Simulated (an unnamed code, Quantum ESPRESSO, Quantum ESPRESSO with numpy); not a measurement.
# Quantum ESPRESSO and the unnamed code on the carriers of KMgBr3 (invented, perovskite type), part 3 of 6

Aim: do two plane-wave programs agree on the gap, masses and deformation potentials of KMgBr3 (invented, perovskite type)?

Quantum ESPRESSO 7.5 and the unnamed code; DFT PBE, scalar-relativistic, plane waves, GBRV ultrasoft pseudopotentials (the session's first sound run).

So far, gap on the ground-state mesh (eV): step 2 (ground state, Quantum ESPRESSO) 2.66.

**4. Effective masses, Quantum ESPRESSO**

Central differences along 13 directions give the curvature at each extremum. Two step lengths are used, which the caption names.

File bands.in:

```
&CONTROL
  verbosity = 'high'
  calculation = 'bands'
  prefix      = 'x'
  outdir      = './tmp'
  pseudo_dir  = './pseudo'
/
&SYSTEM
  nbnd = 31
  ibrav       = 0
  nat         = 5
  ntyp        = 3
  ecutwfc     = 45.0
  ecutrho     = 270.0
  occupations = 'fixed'
/
&ELECTRONS
  diago_full_acc = .true.
  diago_thr_init = 1.0d-9
  conv_thr         = 1.0d-12
  mixing_beta      = 0.7
  electron_maxstep = 100
/
ATOMIC_SPECIES
 K      39.0983  K.upf
 Mg     24.3050  Mg.upf
 Br     79.9040  Br.upf
CELL_PARAMETERS angstrom
     5.354254915    0.000000000    0.000000000
     0.000000000    5.354254915    0.000000000
     0.000000000    0.000000000    5.354254915
ATOMIC_POSITIONS crystal
 K      0.000000000   0.000000000   0.000000000
 Mg     0.500000000   0.500000000   0.500000000
 Br     0.500000000   0.500000000   0.000000000
 Br     0.500000000   0.000000000   0.500000000
 Br     0.000000000   0.500000000   0.500000000
K_POINTS crystal
 159
   0.000000000  0.000000000  0.000000000 1
   0.006817249  0.000000000  0.000000000 1
   0.000000000  0.006817249  0.000000000 1
   0.000000000  0.000000000  0.006817249 1
   0.004820523  0.004820523  0.000000000 1
   0.004820523 -0.004820523  0.000000000 1
   0.004820523  0.000000000  0.004820523 1
   0.004820523  0.000000000 -0.004820523 1
      [... 151 more points cut here ...]
```

On the command line:

```
OMP_NUM_THREADS=1 mpirun -n 4 pw.x -nk 4 -in bands.in > bands.out
```

What it wrote:

```text
[banner, memory and clock lines left out]
Program PWSCF v.7.5

     Atomic positions and unit cell read from directory:
     ./tmp/x.save/

     Message from routine setup:
     using ibrav=0 with symmetry is DISCOURAGED, use correct ibrav instead

     G-vector sticks info

     bravais-lattice index     =            0
     lattice parameter (alat)  =      10.1181  a.u.
     unit-cell volume          =    1035.8425 (a.u.)^3
     number of atoms/cell      =            5
     number of atomic types    =            3
     number of electrons       =        40.00
     number of Kohn-Sham states=           31
     kinetic-energy cutoff     =      45.0000  Ry
     charge density cutoff     =     270.0000  Ry
     Exchange-correlation=  SLA  PW   PBX  PBC
                           (   1   4   3   4   0   0   0)

     celldm(1)=  10.118075  celldm(2)=   0.000000  celldm(3)=   0.000000
     celldm(4)=   0.000000  celldm(5)=   0.000000  celldm(6)=   0.000000

     crystal axes: (cart. coord. in units of alat)
               a(1) = (   1.000000   0.000000   0.000000 )
               a(2) = (   0.000000   1.000000   0.000000 )
               a(3) = (   0.000000   0.000000   1.000000 )

     reciprocal axes: (cart. coord. in units 2 pi/alat)
               b(1) = (  1.000000  0.000000  0.000000 )
               b(2) = (  0.000000  1.000000  0.000000 )
               b(3) = (  0.000000  0.000000  1.000000 )

     PseudoPot. # 1 for K  read from file:
     ./pseudo/K.upf
     Pseudo is Ultrasoft + core correction, Zval =  9.0
     Using radial grid of  841 points,  6 beta functions with:
                l(1) =   0
                l(2) =   0
                l(3) =   1
                l(4) =   1
                l(5) =   2
                l(6) =   2
     Q(r) pseudized with  6 coefficients,  rinner =    1.500   1.500   1.500
                                                       1.500   1.500

     PseudoPot. # 2 for Mg read from file:
     ./pseudo/Mg.upf
     Pseudo is Ultrasoft, Zval = 10.0
     Using radial grid of  821 points,  7 beta functions with:
                l(1) =   0
                l(2) =   0
                l(3) =   0
                l(4) =   1
                l(5) =   1
                l(6) =   2
                l(7) =   2
     Q(r) pseudized with  8 coefficients,  rinner =    1.200   1.200   1.200
                                                       1.200   1.200

     PseudoPot. # 3 for Br read from file:
     ./pseudo/Br.upf
     Pseudo is Ultrasoft + core correction, Zval =  7.0
     Using radial grid of  879 points,  6 beta functions with:
                l(1) =   0
                l(2) =   0
                l(3) =   1
                l(4) =   1
                l(5) =   2
                l(6) =   2
     Q(r) pseudized with  8 coefficients,  rinner =    1.100   1.100   1.100
                                                       1.100   1.100

     atomic species   valence    mass     pseudopotential
     K                 9.00    39.09830     K ( 1.00)
     Mg               10.00    24.30500     Mg( 1.00)
     Br                7.00    79.90400     Br( 1.00)

     48 Sym. Ops., with inversion, found

   Cartesian axes

     site n.     atom                  positions (alat units)
         1        K      tau(   1) = (   0.0000000   0.0000000   0.0000000  )
         2        Mg     tau(   2) = (   0.5000000   0.5000000   0.5000000  )
         3        Br     tau(   3) = (   0.5000000   0.5000000   0.0000000  )
         4        Br     tau(   4) = (   0.5000000   0.0000000   0.5000000  )
         5        Br     tau(   5) = (   0.0000000   0.5000000   0.5000000  )

   Crystallographic axes

     site n.     atom                  positions (cryst. coord.)
         1        K      tau(   1) = (  0.0000000  0.0000000  0.0000000  )
         2        Mg     tau(   2) = (  0.5000000  0.5000000  0.5000000  )
         3        Br     tau(   3) = (  0.5000000  0.5000000  0.0000000  )
         4        Br     tau(   4) = (  0.5000000  0.0000000  0.5000000  )
         5        Br     tau(   5) = (  0.0000000  0.5000000  0.5000000  )

     number of k points=   159
                       cart. coord. in units 2pi/alat
        k(    1) = (   0.0000000   0.0000000   0.0000000), wk =   0.0125786
        k(    2) = (   0.0068172   0.0000000   0.0000000), wk =   0.0125786
        k(    3) = (   0.0000000   0.0068172   0.0000000), wk =   0.0125786
        k(    4) = (   0.0000000   0.0000000   0.0068172), wk =   0.0125786
        k(    5) = (   0.0048205   0.0048205   0.0000000), wk =   0.0125786
        k(    6) = (   0.0048205  -0.0048205   0.0000000), wk =   0.0125786
        [...]

                       cryst. coord.
        k(    1) = (   0.0000000   0.0000000   0.0000000), wk =   0.0125786
        k(    2) = (   0.0068172   0.0000000   0.0000000), wk =   0.0125786
        k(    3) = (   0.0000000   0.0068172   0.0000000), wk =   0.0125786
        k(    4) = (   0.0000000   0.0000000   0.0068172), wk =   0.0125786
        k(    5) = (   0.0048205   0.0048205   0.0000000), wk =   0.0125786
        k(    6) = (   0.0048205  -0.0048205   0.0000000), wk =   0.0125786
        [...]

     Dense  grid:    77605 G-vectors     FFT dimensions: (  54,  54,  54)

     Smooth grid:    42211 G-vectors     FFT dimensions: (  45,  45,  45)

     The potential is recalculated from file :
     ./tmp/x.save/charge-density

     Starting wfcs are   25 randomized atomic wfcs +    6 random wfcs

     Band Structure Calculation
     Davidson diagonalization with overlap

     Computing kpt #:     1  of    40 on this pool

     Computing kpt #:     2  of    40 on this pool
     c_bands:  1 eigenvalues not converged

     Computing kpt #:     3  of    40 on this pool
     c_bands:  1 eigenvalues not converged

     Computing kpt #:     4  of    40 on this pool
     c_bands:  1 eigenvalues not converged

     Computing kpt #:     5  of    40 on this pool
     c_bands:  1 eigenvalues not converged

     Computing kpt #:     6  of    40 on this pool

     Computing kpt #:     7  of    40 on this pool

     Computing kpt #:     8  of    40 on this pool

     Computing kpt #:     9  of    40 on this pool
     c_bands:  1 eigenvalues not converged

     Computing kpt #:    10  of    40 on this pool
     c_bands:  1 eigenvalues not converged

     Computing kpt #:    11  of    40 on this pool

     Computing kpt #:    12  of    40 on this pool

     Computing kpt #:    13  of    40 on this pool

     Computing kpt #:    14  of    40 on this pool

     Computing kpt #:    15  of    40 on this pool
     c_bands:  1 eigenvalues not converged

     Computing kpt #:    16  of    40 on this pool
     c_bands:  1 eigenvalues not converged

[...]
c_bands:  1 eigenvalues not converged

[...]
c_bands:  1 eigenvalues not converged

[...]
c_bands:  1 eigenvalues not converged

[...]
c_bands:  1 eigenvalues not converged

     Computing kpt #:    33  of    40 on this pool
     c_bands:  1 eigenvalues not converged

     Computing kpt #:    34  of    40 on this pool
     c_bands:  1 eigenvalues not converged

     Computing kpt #:    35  of    40 on this pool
     c_bands:  1 eigenvalues not converged

     Computing kpt #:    36  of    40 on this pool
     c_bands:  1 eigenvalues not converged

     Computing kpt #:    37  of    40 on this pool

     Computing kpt #:    38  of    40 on this pool
     c_bands:  1 eigenvalues not converged

     Computing kpt #:    39  of    40 on this pool
     c_bands:  1 eigenvalues not converged

     Computing kpt #:    40  of    40 on this pool
     c_bands:  1 eigenvalues not converged

     ethr =  1.00E-09,  avg # of iterations = 95.0

     End of band structure calculation

          k = 0.0000 0.0000 0.0000 (  5257 PWs)   bands (ev):

   -72.7228 -39.4850 -39.4850 -39.4850 -26.4681 -11.3460 -10.6397 -10.6397
    -9.9305  -9.9305  -9.9305  -0.6190  -0.6190  -0.6190   1.5927   1.5927
     1.5927   1.8869   1.8869   1.8869   5.0241   6.6680   8.5445   8.5445
     8.9397   8.9397   8.9397  11.8227  11.8227  11.8227  13.6273

          k = 0.0068 0.0000 0.0000 (  5257 PWs)   bands (ev):

   -72.7228 -39.4850 -39.4850 -39.4850 -26.4681 -11.3459 -10.6398 -10.6397
    -9.9305  -9.9305  -9.9305  -0.6189  -0.6189  -0.6189   1.5926   1.5926
     1.5926   1.8863   1.8868   1.8868   5.0250   6.6686   8.5448   8.5450
     8.9399   8.9402   8.9402  11.8221  11.8230  11.8230  13.6250

          k = 0.0000 0.0068 0.0000 (  5257 PWs)   bands (ev):

   -72.7228 -39.4850 -39.4850 -39.4850 -26.4681 -11.3459 -10.6398 -10.6397
    -9.9305  -9.9305  -9.9305  -0.6189  -0.6189  -0.6189   1.5926   1.5926
     1.5926   1.8863   1.8868   1.8868   5.0250   6.6686   8.5448   8.5450
     8.9399   8.9402   8.9402  11.8221  11.8230  11.8230  13.6250

          k = 0.0000 0.0000 0.0068 (  5257 PWs)   bands (ev):

   -72.7228 -39.4850 -39.4850 -39.4850 -26.4681 -11.3459 -10.6398 -10.6397
    -9.9305  -9.9305  -9.9305  -0.6189  -0.6189  -0.6189   1.5926   1.5926
     1.5926   1.8863   1.8868   1.8868   5.0250   6.6686   8.5448   8.5450
     8.9399   8.9402   8.9402  11.8221  11.8230  11.8230  13.6245

     [... levels at further points cut ...]
          k = 0.0148-0.0148-0.0148 (  5287 PWs)   bands (ev):

   -72.7228 -39.4850 -39.4850 -39.4850 -26.4681 -11.3451 -10.6403 -10.6403
    -9.9304  -9.9304  -9.9304  -0.6222  -0.6156  -0.6156   1.5896   1.5896
     1.5941   1.8759   1.8861   1.8861   5.0368   6.6759   8.5501   8.5501
     8.9447   8.9461   8.9461  11.8156  11.8253  11.8253  13.6054

     XML data file, pseudopotentials, collected wavefunctions
```

Numbers from this step:

```
gap                             : 2.665 eV
least direct gap at the extrema : 3.137 eV
```

Principal masses from central differences at 0.008 and 0.03 1/Å; none where several bands meet, where no mass tensor could be fitted or where the gap at the point is too small for a parabola; 0.04 and 0.08 1/Å away from Γ, extrapolated to zero step, since the plane-wave count jumps with k. Band extrema:

```
      band  point    k1    k2    k3  valleys in the zone  degeneracy  E - E_VBM (eV)  direct gap there (eV)  m1 (m_e)  m2 (m_e)  m3 (m_e)  DOS mass of one valley (m_e)  conductivity mass (m_e)  non-parabolicity (1/eV)
conduction      Γ     0     0     0                    1           1           2.665                  3.137      0.27      0.27      0.27                          0.27                     0.27                        -
   valence      R  -0.5  -0.5  -0.5                    1           3               0                  5.343         -         -         -                             -                        -                        -
   valence      Γ     0     0     0                    1           3         -0.4725                  3.137         -         -         -                             -                        -                        -
```

Cartesian directions of the cell. Directional masses, by row:

```
      band  point  branch from the edge  offset from the edge (eV)  m along 100 (m_e)  m along 010 (m_e)  m along 001 (m_e)  m along 110 (m_e)  m along 101 (m_e)  m along 011 (m_e)  m along 111 (m_e)
conduction      Γ                     1                          0               0.27               0.27               0.27               0.27               0.27               0.27               0.27
   valence      R                     1                          0                 27                 27                 27               2.32               2.32               2.32               1.78
   valence      R                     2                          0              0.718              0.718              0.718                  1                  1                  1              0.886
   valence      R                     3                          0              0.718              0.718              0.718              0.719              0.719              0.719              0.886
   valence      Γ                     1                          0                1.9                1.9                1.9               8.04               8.04               8.04               3.92
   valence      Γ                     2                          0                1.9                1.9                1.9               1.89               1.89               1.89               3.92
   valence      Γ                     3                          0               0.37               0.37               0.37              0.322              0.322              0.322              0.308
```

The refined gap is 2.665 eV, within a few meV of the value on the ground-state mesh. The valence top is threefold here, which spin–orbit coupling would split.

**5. Transport from the interpolated bands, Quantum ESPRESSO**

The bands are interpolated by star functions and summed on a fine mesh. With rigid bands and one relaxation time τ, the Seebeck coefficient is free of τ and the conductivities scale with it.

This step: DFT PBE, scalar-relativistic, plane waves, GBRV ultrasoft pseudopotentials (Quantum ESPRESSO with numpy post-processing).

This step gave:

```
hole density-of-states mass at 300 K     : 6.07 m_e, all valleys
electron density-of-states mass at 300 K : 0.268 m_e, all valleys; rough where light
gap used                                 : 2.665 eV
```

Mean of the diagonal. Seebeck coefficient against n-type doping:

```
n-type doping (cm^-3)  300 K (μV/K)  600 K (μV/K)  900 K (μV/K)
               1.0e17          -520          -615          -671
               1.0e18          -324          -417          -473
               3.0e18          -234          -324          -379
               1.0e19          -146          -227          -279
               3.0e19         -82.9          -146          -193
               1.0e20         -40.7         -79.2          -113
               3.0e20         -20.8         -41.5         -61.6
               1.0e21           -11         -21.2             -
```

Mean of the diagonal. Table of Seebeck coefficient by p-type doping:

```
p-type doping (cm^-3)  300 K (μV/K)  600 K (μV/K)  900 K (μV/K)
               1.0e17           904           969          1007
               1.0e18           705           770           809
               3.0e18           611           676           714
               1.0e19           507           572           610
               3.0e19           413           477           516
               1.0e20           309           374           412
               3.0e20           216           280           318
               1.0e21           119           178           215
```

Settings: bands on 10×10×10 points, 416 star functions (5 a point), sums on 70×70×70; no shift of the gap.

**6. Deformation potentials, Quantum ESPRESSO**

Levels of different cells share no zero. Differences between bands need none; single edges are taken against the potential at the nuclei and a deep semicore band.

This step gave:

| Property | Result |
| --- | --- |
| bulk modulus | 25.6 GPa |
| conduction volume potential | -1.218 eV, from the deepest semicore band |
| valence volume potential | 2.505 eV, from the deepest semicore band |
| C11 | 45.9 GPa |
| C12 | 15.4 GPa |
| C44 | 13.4 GPa |
| effective acoustic potentials | 1.22 eV, electrons, as the scattering model takes them: the volume part, with a shear part where a uniaxial potential or b and d were obtained; below cubic symmetry the r.m.s. over the strain directions that were run, each counted once |
| volume deformation potential of the gap | -3.723 eV, dE_gap/dlnV |
| pressure coefficient of the gap | 145.3 meV/GPa |

Central differences at +-0.01; hydro per unit volume strain; trig: xy = yz = xz; mean over a degenerate set; potential at the nuclei: smooth potential under a Gaussian of 0.2 Å, mean over atoms; neither reference gives absolute potentials. Deformation, by row:

```
strain        band  point  kx (Å⁻¹)  ky (Å⁻¹)  kz (Å⁻¹)  dE/d(strain), from the electrostatic potential at the nuclei (eV)  the same from the deepest semicore band (eV)  lowest branch less the mean (eV)  highest branch less the mean (eV)
 hydro  conduction      Γ         0         0         0                                                             -3.657                                        -1.218                                 -                                  -
 hydro     valence      R    -0.587    -0.587    -0.587                                                              0.066                                         2.505                                 0                                  0
    zz  conduction      Γ         0         0         0                                                             -3.661                                        -1.221                                 -                                  -
    zz     valence      R    -0.587    -0.587    -0.587                                                              0.068                                         2.509                             -0.74                              1.479
  trig  conduction      Γ         0         0         0                                                              0.005                                         0.006                                 -                                  -
  trig     valence      R    -0.587    -0.587    -0.587                                                             -0.003                                        -0.002                            -1.143                              0.572
```

One per cent more volume, by uniform scaling, moves the gap of 2.66 eV by -37 meV.

[end of part 3 of 6]

[Launcher and loader lines and one remark on files are left out of these logs.]

[Logs are printed without paths, hosts, clocks, repeated set-up lines and the standing remarks that a program may print on its own settings, such as how far it seeks lower states.]

[Hosts, paths, dates, database ids (printed as entryN), source tags and the programs' standing remarks are cut or masked in the printed files.]
